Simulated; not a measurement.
Computed results, one entry a study.

**Localised basis functions on twisted h-SiC/h-AlN monolayer on bilayer, 38.21° (42 atoms)**

The cell holds 42 atoms: 14 Si, 14 C, 7 Al and 7 N. Its edges and angles: a = 8.242 Å, b = 8.242 Å, c = 18.580 Å, α = 90.0°, β = 90.0°, γ = 120.0°. It derives from SiC and AlN. h-SiC (a = 3.1 A) under h-AlN (a = 3.13 A), monolayer on bilayer, commensurate cell of 7 unit cells a layer, twist 38.21 deg, both strained to the mean lattice constant; facing atoms 3.19, 3.39 A apart; 12 A of vacuum; flat layers, displaced by a Gaussian of 0.01 A. Regions: layer 1, 14 atoms (7 Si and 7 C); layer 2, 14 atoms (7 Si and 7 C); layer 3, 14 atoms (7 Al and 7 N). Vacuum lies along c.

| Item | Value |
| --- | --- |
| method | Kohn-Sham DFT, PBE+D4, PAW (set soft_2), plane waves (and 4 further levels or steps) |
| program | unnamed code |
| settings of one run | cutoff 420 eV, 2×2×1 k-mesh, Gaussian occupations, smearing width 0.025 eV |
| cost | 12 runs, 18 min in all on 4 threads of Arm Neoverse V2, shared host (the runs of this entry) |
| notes | The program’s warnings: dispersion switch in reach and xc potential rough in thin density. The geometry was built by rule, was displaced at random and isn’t relaxed at this level: its force components are 0.31 eV/Å r.m.s. Beside vacuum, support functions can miss their usual error bounds without a warning. |
| free energy per atom | -449.4851 eV/atom |
| r.m.s. force component | 0.3063 eV/Å |
| spacing of highest filled and lowest empty level | 1.864 eV |
| wall time of the 11 DFT runs | 18 min |

Against plane waves at 420 eV, the forces differ by 0.20 meV/Å (0.067 %) with support functions medium, and by 0.14 meV/Å in the closest run (support functions high). At 42 atoms the fastest of the runs at a preset level, support functions low, takes roughly 4.7 times the time of plane waves (whose run also made extra analyses, so the like-for-like ratio is larger), in 13 SCF cycles against 8.

[Hosts, paths, dates, database ids (printed as entryN), source tags and the programs' standing remarks are cut or masked in the printed files.]
